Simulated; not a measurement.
```
! title: Ti2CS2 MXene bilayer (AB) in a perpendicular field
! method: plane-wave DFT, PBE-D3(BJ), built-in PAW (and 1 further level or step)
! program: unnamed code
! settings of one run: cutoff 420 eV, 18×18×1 k-mesh, smearing width 0.02585 eV, 2 layers, stack Ti2CS2 MXene bilayer (AB)
! cost: 9 runs, 5.7 min in all on 4 threads of Arm Neoverse V2, shared host (the runs of this entry)
! notes: The program’s warnings: xc potential rough in thin density. The main runs have no spin polarisation; a magnetic state could lie lower and would change these results. The MXene’s terminations sit over the metal atoms of its far layer; the site over carbon or nitrogen, which some compounds prefer, was not run.
! gap without field: none
! work function, upper face: 6.13 eV
! equivalent conductor thickness, atoms held: 16.3 Å
CELL_PARAMETERS angstrom
3.16148 0.00000 0.00000
-1.58074 2.73792 0.00000
0.00000 0.00000 32.27662
ATOMIC_POSITIONS crystal
S 0.33333 0.66667 0.27884
Ti 0.66667 0.33333 0.32688
C 0.00000 0.00000 0.36421
Ti 0.33333 0.66667 0.40174
S 0.66667 0.33333 0.44938
S 0.66667 0.33333 0.55062
Ti 0.00000 0.00000 0.59826
C 0.33333 0.66667 0.63579
Ti 0.66667 0.33333 0.67312
S 0.00000 0.00000 0.72116
```

[Logs are printed without paths, hosts, clocks, repeated set-up lines and the standing remarks that a program may print on its own settings, such as how far it seeks lower states.]

[Hosts, paths, dates, database ids (printed as entryN), source tags and the programs' standing remarks are cut or masked in the printed files.]

[Maps of the electrostatic potential energy from the program leave out the sawtooth potential of an applied field or a dipole correction, so their vacuum need not be flat; planar profiles and work functions include it.]
